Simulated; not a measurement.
# CaHfSe3 (model cell, started as cubic perovskite with Hf in the octahedra): following an unstable mode, part 2 of 3

Aim: this structure of CaHfSe3 (model cell, started as cubic perovskite with Hf in the octahedra) is to be tested for unstable modes, and one is followed downhill.

DFT LDA, scalar-relativistic, plane waves, PAW; PAW set soft_1.

So far, highest frequency on the path or at a solved wavevector (cm⁻¹): step 2 (the dispersion) 302. Also lowest frequency on the path (cm⁻¹): step 2 -119.

The structure was built from a prototype and need not be the compound's stable phase.

## Step 5: Energy along the mode, all amplitudes (two of the runs are shown above)

An imaginary frequency means negative curvature, so the energy should fall and then rise again as anharmonic terms take over.

This step gave:

```yaml
depth_at_the_lowest_point_sampled: 49.38 meV/atom
largest_atomic_shift_at_that_point: 0.6 Å
```

Table of energy from the parent by largest atomic shift:

```tsv
largest atomic shift (Å)	energy from the parent (meV/atom)
0.000	0
0.040	-0.32
0.080	-1.27
0.140	-3.86
0.220	-9.27
0.320	-18.6
0.450	-33.3
0.600	-49.4
```

Displacement at unit largest shift by atom:

```tsv
atom	x (Å)	y (Å)	z (Å)	size
Ca1	0.00	-1.00	0.00	1.00
Ca2	0.00	1.00	0.00	1.00
Hf3	0.00	0.00	0.00	0.00
Hf4	0.00	0.00	0.00	0.00
Se5	-0.14	0.00	0.00	0.14
Se6	0.14	0.00	0.00	0.14
Se7	0.00	0.00	0.00	0.00
Se8	0.00	0.00	0.00	0.00
Se9	0.00	0.00	0.14	0.14
Se10	0.00	0.00	-0.14	0.14
```

The lowest of the steps tried is the last one, at 0.6 Å, 49.4 meV/atom below the parent; the bottom of the well need not coincide with a step.

## Step 6: Relaxing from the distorted cell

Starting from the lowest point found, all atoms and the cell are let go, so that strain and other modes of the same symmetry can join in.

input.yaml

```yaml
crystal:
  lattice:
    - [5.0745860677, 5.0745860677, 0.0]
    - [5.0745860677, 0.0, 5.0745860677]
    - [5.0745860677, 0.0, -5.0745860677]
  atoms:
    - { symbol: Ca, position: [-0.1182362447, 0.5591181223, 0.5591181223] }
    - { symbol: Ca, position: [0.1182362447, -0.0591181223, -0.0591181223] }
    - { symbol: Hf, position: [0.5, 0.25, 0.75] }
    - { symbol: Hf, position: [0.5, 0.75, 0.25] }
    - { symbol: Se, position: [0.5, -0.0081599845, 0.9918400155] }
    - { symbol: Se, position: [0.5, 0.5081599845, 0.5081599845] }
    - { symbol: Se, position: [0.0, 0.0, 0.5] }
    - { symbol: Se, position: [0.0, 0.5, 0.0] }
    - { symbol: Se, position: [0.5, 0.5081599845, -0.0081599845] }
    - { symbol: Se, position: [0.5, -0.0081599845, 0.5081599845] }
kpoints:
  mp_grid: { grid: [8, 8, 8] }
hamiltonian:
  xc: lda
  pseudopotentials: { kind: paw, paw: { folder: soft_1 }, xc_functional: pbe }
scf:
  occupations: { method: methfessel_paxton, width: 0.2 }
output:
  forces: true
  stress: true
  eigenvalues: true
relax:
  adjacent_minimum: "off"
  f_tol: 0.002
  max_steps: 120
  cell: { stress_tol: 0.03 }
```

On the command line:

```sh
dft run input.yaml --threads 4 --pin off --max-ram 16384MiB --backend cpu --events-out ev --progress --plain --runs-dir out
```

Numbers of over 12 decimals in the logs are rounded to 6 here.

Log:

```text
[...]
Crystal: 10 atoms, lattice volume = 261.356 Å³
Basis set: ecut = 420 eV, 5029 PW (Γ)
Bands: 101, of which v1, the nominal top of the filled ones, is band 84 counted from 1 (83 counted from 0)
Symmetry: 16 space group operations
[...]
k-points: 59 of 512
[...]
SCF iter   1: F=—  HF=-66824.738691 eV  |F-HF|=—  |Δ(HF+E_count)|=         —  Δρ=1.01e-1  dr2=6.08e1  ethr=3.10e-3  ⟨swp⟩=7.6  Hψ=23682  notcnv=0
[...]
SCF iter  11: F=-66812.548057 eV  HF=-66812.548057 eV  |F-HF|=2.22e-8  |Δ(HF+E_count)|=   2.29e-8  S|Δr|=    0.00e0  Δρ=1.82e-6  dr2=1.72e-8  ethr=5.23e-11  ⟨swp⟩=6.0  Hψ=25943  notcnv=0
SCF 1 converged in 11 iterations: F = -66812.548057 eV  dr2 = 1.72e-8
[...]
relax step   1: F+E_penalty+E_count = -66812.54805672 eV  Δ(F+E_penalty+E_count) = +0.000e0 eV  max|allowed force component| = 4.286e-1 eV/Å  Δτ_max = 0.0000 Å  P = +1.239 GPa  Ω = 261.356 Å³  (11 SCF iters, dr2 threshold 1.00e-7 eV, accepted)
Crystal: 10 atoms, lattice volume = 272.573 Å³
Basis set: ecut = 420 eV, 5281 PW (Γ)
[...]
SCF iter  10: F=-66812.671178 eV  HF=-66812.671178 eV  |F-HF|=2.24e-7  |Δ(HF+E_count)|=   2.45e-7  S|Δr|=    0.00e0  Δρ=6.30e-6  dr2=2.47e-7  ethr=5.95e-10  ⟨swp⟩=8.5  Hψ=28619  notcnv=0
SCF 2 converged in 10 iterations: F = -66812.671178 eV  dr2 = 2.47e-7
[...]
relax step   2: F+E_penalty+E_count = -66812.67117761 eV  Δ(F+E_penalty+E_count) = -1.231e-1 eV  max|allowed force component| = 2.014e-1 eV/Å  Δτ_max = 0.1947 Å  P = -1.007 GPa  Ω = 272.573 Å³  energy of the carried Pulay correction = -1.642e-3 eV  (10 SCF iters, dr2 threshold 1.00e-6 eV, accepted)
Crystal: 10 atoms, lattice volume = 270.574 Å³
Basis set: ecut = 420 eV, 5225 PW (Γ)
[...]
SCF iter   1: F=—  HF=-66812.664556 eV  |F-HF|=—  |Δ(HF+E_count)|=         —  Δρ=1.14e-2  dr2=2.95e-1  ethr=1.49e-4  ⟨swp⟩=1.1  Hψ=25850  notcnv=0
eigensolver tolerance schedule calibrated: the retry pair's looser diagonalisation under-reported the residual by θ = 0.15 (0.11/decade); ethr = c·dr2/N_el runs at the constant in force after the calibration composes with the one it found (an armed cap, an earlier calibration), c = 7.7e-2
[...]
SCF iter   2: F=—  HF=-66812.573386 eV  |F-HF|=—  |Δ(HF+E_count)|=   9.12e-2  S|Δr|=    0.00e0  Δρ=4.94e-3  dr2=5.04e-2  ethr=1.36e-4  ⟨swp⟩=2.1  Hψ=10486  notcnv=0  defer=5
[...]
SCF iter   8: F=-66812.558987 eV  HF=-66812.558987 eV  |F-HF|=1.38e-7  |Δ(HF+E_count)|=   8.13e-7  S|Δr|=    0.00e0  Δρ=8.11e-6  dr2=3.58e-7  ethr=4.61e-10  ⟨swp⟩=6.8  Hψ=31956  notcnv=0
SCF 3 converged in 8 iterations: F = -66812.558987 eV  dr2 = 3.58e-7
relax step   3: F+E_penalty+E_count = -66812.55898721 eV  Δ(F+E_penalty+E_count) = +1.122e-1 eV  max|allowed force component| = 5.868e-1 eV/Å  Δτ_max = 0.1237 Å  P = +1.178 GPa  Ω = 270.574 Å³  energy of the carried Pulay correction = -1.355e-3 eV  (8 SCF iters, dr2 threshold 1.00e-6 eV, rejected (line search))
[...]
relax step   4: F+E_penalty+E_count = -66812.69708481 eV  Δ(F+E_penalty+E_count) = -2.591e-2 eV  max|allowed force component| = 5.657e-2 eV/Å  Δτ_max = 0.0314 Å  P = -0.051 GPa  Ω = 269.756 Å³  energy of the carried Pulay correction = -1.236e-3 eV  (18 SCF iters, accepted)
[...]
relax step   5: F+E_penalty+E_count = -66812.69809339 eV  Δ(F+E_penalty+E_count) = -1.009e-3 eV  max|allowed force component| = 1.589e-2 eV/Å  Δτ_max = 0.0195 Å  P = +0.037 GPa  Ω = 269.929 Å³  energy of the carried Pulay correction = -1.261e-3 eV  (6 SCF iters, dr2 threshold 2.00e-7 eV, accepted)
[...]
relax step   6: F+E_penalty+E_count = -66812.69808828 eV  Δ(F+E_penalty+E_count) = +5.110e-6 eV  max|allowed force component| = 1.167e-2 eV/Å  Δτ_max = 0.0057 Å  P = +0.004 GPa  Ω = 270.035 Å³  energy of the carried Pulay correction = -1.277e-3 eV  (7 SCF iters, dr2 threshold 1.58e-8 eV, accepted)
[...]
relax step   7: F+E_penalty+E_count = -66812.69816059 eV  Δ(F+E_penalty+E_count) = -7.230e-5 eV  max|allowed force component| = 1.768e-4 eV/Å  Δτ_max = 0.0025 Å  P = +0.002 GPa  Ω = 270.002 Å³  energy of the carried Pulay correction = -1.272e-3 eV  (7 SCF iters, dr2 threshold 8.52e-9 eV, accepted)
[...]
SCF iter   7: F=-66812.699461 eV  HF=-66812.699461 eV  |F-HF|=1.46e-11  |Δ(HF+E_count)|=  1.60e-10  S|Δr|=    0.00e0  Δρ=7.26e-8  dr2=1.36e-11  ethr=1.00e-12  ⟨swp⟩=4.7  Hψ=28268  notcnv=0
SCF 8 converged in 7 iterations: F = -66812.699461 eV  dr2 = 1.36e-11
relax step   8: F+E_penalty+E_count = -66812.69946090 eV  Δ(F+E_penalty+E_count) = -1.300e-3 eV  max|allowed force component| = 2.112e-4 eV/Å  Δτ_max = 0.0000 Å  P = +0.003 GPa  Ω = 270.002 Å³  stress off target by 3.10e-3 GPa  SCF on the basis re-selected at this cell (its energy is not comparable with the rows above)  (7 SCF iters)
basis re-selected at this cell: Δ(F+E_penalty+E_count) = -1.300e-3 eV, ΔP = +0.000 GPa vs the last step (what re-selecting the basis moved, of the pressure what is left beyond the Pulay correction that the steps carried, after the strain that the cell walked since its last selection, with what the two solves' SCF thresholds leave and, on support functions, any second-order correction that the steps lacked; it is no measure of the basis error at this ecutwfc). The dense FFT grid was sized anew with the basis: this SCF ran on 50×50×50 points, the steps before it on 48×48×48, so part of this shift can come from that change (see relax.cell in the input reference). [rest of the remark cut]
SCF converged after 7 iterations
[...]
Free energy (F): -66812.699461 eV
[...]
Internal energy: -66812.705546 eV  (E = F + TS)
E sigma→0 (E₀):  -66812.700982 eV
Entropy (-TS):   0.006085 eV (0.609 meV/atom)
Fermi energy:    8.376651 eV
[...]
--- Forces (eV/Å), atoms counted from 1 ---
  atom   1  Ca    -0.00000000    -0.00010030     0.00000000
  atom   2  Ca     0.00000000     0.00010030     0.00000000
  atom   3  Hf    -0.00000000     0.00000000     0.00000000
  atom   4  Hf    -0.00000000     0.00000000     0.00000000
  atom   5  Se     0.00021117     0.00000000     0.00000000
  atom   6  Se    -0.00021117    -0.00000000     0.00000000
  atom   7  Se    -0.00000000    -0.00000000     0.00000000
  atom   8  Se     0.00000000     0.00000000    -0.00000000
  atom   9  Se    -0.00000000     0.00000000    -0.00021117
  atom  10  Se     0.00000000    -0.00000000     0.00021117
  max |Σ_I F_I| component: 1.73e-18 eV/Å
--- Stress (GPa, compression-positive) ---
        0.003103      -0.000000      -0.000000
       -0.000000       0.001977       0.000000
       -0.000000       0.000000       0.003103
  P = ⅓ Tr σ = 0.0027 GPa (0.027 kbar)
--- Band table (eV; the first three rows and the last of 59) ---
  k-point 0: bands = [... 80 lower, 7.7980, 7.8539, 8.2257, 8.2257, 8.3782, 8.6752, 8.6752, 9.4687, ... 13 higher]
  k-point 1: bands = [... 80 lower, 7.6290, 7.8209, 8.1587, 8.1895, 8.6308, 8.8561, 8.8945, 9.6172, ... 13 higher]
  k-point 2: bands = [... 80 lower, 7.4157, 7.6168, 7.8974, 8.0117, 9.0050, 9.1941, 9.3338, 9.9507, ... 13 higher]
  k-point 58: bands = [... 80 lower, 6.2250, 7.3170, 7.3170, 7.7965, 8.4935, 10.1024, 10.9114, 10.9114, ... 13 higher]
--- Relaxed structure (7 steps of the walk, 6 accepted, 1 SCFs on fresh bases) ---
  F+E_penalty+E_count = -66812.69946090 eV   max|allowed force component| = 2.112e-4 eV/Å   (the final SCF, on the basis selected at the relaxed cell)
  cell:  # Å, volume = 270.0016 Å³
    - [5.106845, 5.176437, 0]
    - [5.106845, 0.0, 5.106845]
    - [5.106845, 0.0, -5.106845]
  atoms:
    - { symbol: Ca, position: [-0.161005, 0.580502, 0.580502] }
    - { symbol: Ca, position: [0.161005, -0.080502, -0.080502] }
    - { symbol: Hf, position: [0.500000, 0.250000, 0.750000] }
    - { symbol: Hf, position: [0.500000, 0.750000, 0.250000] }
    - { symbol: Se, position: [0.500000, -0.010168, 0.989832] }
    - { symbol: Se, position: [0.500000, 0.510168, 0.510168] }
    - { symbol: Se, position: [1.2477354020295768e-18, 0.0, 0.500000] }
    - { symbol: Se, position: [1.2477354020295768e-18, 0.500000, 0.0] }
    - { symbol: Se, position: [0.500000, 0.510168, -0.010168] }
    - { symbol: Se, position: [0.500000, -0.010168, 0.510168] }
```

Wall time 4.2 min (4 threads of Arm Neoverse V2, shared host); peak memory 1.5 GiB; 17 min of CPU time.

Step by step:

```tsv
step	energy less that of the first step (eV)	largest force component (eV/Å)	pressure (GPa)	volume (Å³)
1	0.0000	0.4286	1.24	261.36
2	-0.1231	0.2014	-1.01	272.57
3	-0.0109	0.5868	1.18	270.57
4	-0.1490	0.0566	-0.05	269.76
5	-0.1500	0.0159	0.04	269.93
6	-0.1500	0.0117	0.00	270.03
7	-0.1501	0.0002	0.00	270.00
8*	-0.1514	0.0002	0.00	270.00
```

Relaxation steps marked * repeat the geometry before them on a plane-wave basis chosen anew for their cell, so energy and pressure can jump there. Relaxation step 3 was tried and not accepted.

Forces are held to the 16 operations that the run works with; a distortion that breaks them can't arise in this run.

```tsv
conventional cell, symmetrised	before	after	change
a (Å)	7.177	7.222	+0.6 %
b (Å)	7.177	7.222	+0.6 %
c (Å)	10.149	10.353	+2.0 %
volume (Å³/atom)	26.14	27.00	+3.3 %
```

The atoms that moved most (Å, as changes of fractional coordinates times the final cell):

```tsv
atom	dx	dy	dz	length
Ca1	0.000	-0.221	0.000	0.221
Ca2	0.000	0.221	0.000	0.221
Se9	0.000	0.000	0.021	0.021
Se10	0.000	0.000	-0.021	0.021
Se5	-0.021	0.000	0.000	0.021
Se6	0.021	0.000	0.000	0.021
```

This step gave:

```
pressure          : 0.002727 GPa
volume per atom   : 27.00 Å³
gap on the k-mesh : 0.05105 eV
```

The distorted start has space group I4/mmm; the relaxation ends in I4/mmm.

## Step 7: The new phase in its own primitive cell

The relaxed structure is symmetrised, reduced to its primitive cell and relaxed tightly, as its phonons need.

input.yaml

```yaml
crystal:
  lattice:
    - [-3.6110849004, 3.6110849004, 5.1764366261]
    - [3.6110849004, -3.6110849004, 5.1764366261]
    - [3.6110849004, 3.6110849004, -5.1764366261]
  atoms:
    - { symbol: Ca, position: [0.1694976639, 0.1694976639, 0.0] }
    - { symbol: Ca, position: [0.8305023361, 0.8305023361, 0.0] }
    - { symbol: Hf, position: [0.0, 0.5, 0.5] }
    - { symbol: Hf, position: [0.5, 0.0, 0.5] }
    - { symbol: Se, position: [0.7601682243, 0.7601682243, 0.5203364485] }
    - { symbol: Se, position: [0.2398317757, 0.2398317757, 0.4796635515] }
    - { symbol: Se, position: [0.25, 0.75, 0.5] }
    - { symbol: Se, position: [0.75, 0.25, 0.5] }
    - { symbol: Se, position: [0.7601682243, 0.2398317757, 0.0] }
    - { symbol: Se, position: [0.2398317757, 0.7601682243, 0.0] }
kpoints:
  mp_grid: { grid: [6, 6, 6] }
hamiltonian:
  xc: lda
  pseudopotentials: { kind: paw, paw: { folder: soft_1 }, xc_functional: pbe }
scf:
  occupations: { method: methfessel_paxton, width: 0.2 }
output:
  forces: true
  stress: true
  eigenvalues: true
relax:
  adjacent_minimum: "off"
  f_tol: 0.001
  max_steps: 60
  cell: { stress_tol: 0.01 }
```

Log:

```text
[...]
Crystal: 10 atoms, lattice volume = 270.002 Å³
Basis set: ecut = 420 eV, 5249 PW (Γ)
Bands: 101, of which v1, the nominal top of the filled ones, is band 84 counted from 1 (83 counted from 0)
Symmetry: 16 space group operations
[...]
k-points: 30 of 216
[...]
- { symbol: Ca, position: [0.830564, 0.830564, 0] }
    - { symbol: Hf, position: [0, 0.5, 0.5] }
    - { symbol: Hf, position: [0.5, 0, 0.5] }
    - { symbol: Se, position: [0.760131, 0.760131, 0.520263] }
    - { symbol: Se, position: [0.239869, 0.239869, 0.479737] }
    - { symbol: Se, position: [0.250000, 0.75, 0.5] }
    - { symbol: Se, position: [0.75, 0.250000, 0.5] }
    - { symbol: Se, position: [0.760131, 0.239869, 0.0] }
    - { symbol: Se, position: [0.239869, 0.760131, 0.0] }
[key lines of the parts left out:]
SCF converged after 10 iterations
Free energy (F): -66812.697172 eV
Fermi energy:    8.363987 eV
P = ⅓ Tr σ = -0.0004 GPa (-0.004 kbar)
```

Wall time 73 s (4 threads); peak memory 1.2 GiB.

Little changed from the start: no atom moved by 0.005 Å and no cell edge by 0.1 %.

This step gave:

```yaml
pressure: -4.14e-4 GPa
gap_on_the_k_mesh: 0.05244 eV
direct_gap_on_mesh: 0.1533 eV
```

The largest force component left is 0.33 meV/Å and the pressure is 0.000 GPa, within the tolerances set. The cell now holds 27.00 Å³/atom.

(Continued in part 3 of 3.)

[Logs are printed without paths, hosts, clocks, repeated set-up lines and the standing remarks that a program may print on its own settings, such as how far it seeks lower states.]

[Hosts, paths, dates, database ids (printed as entryN), source tags and the programs' standing remarks are cut or masked in the printed files.]
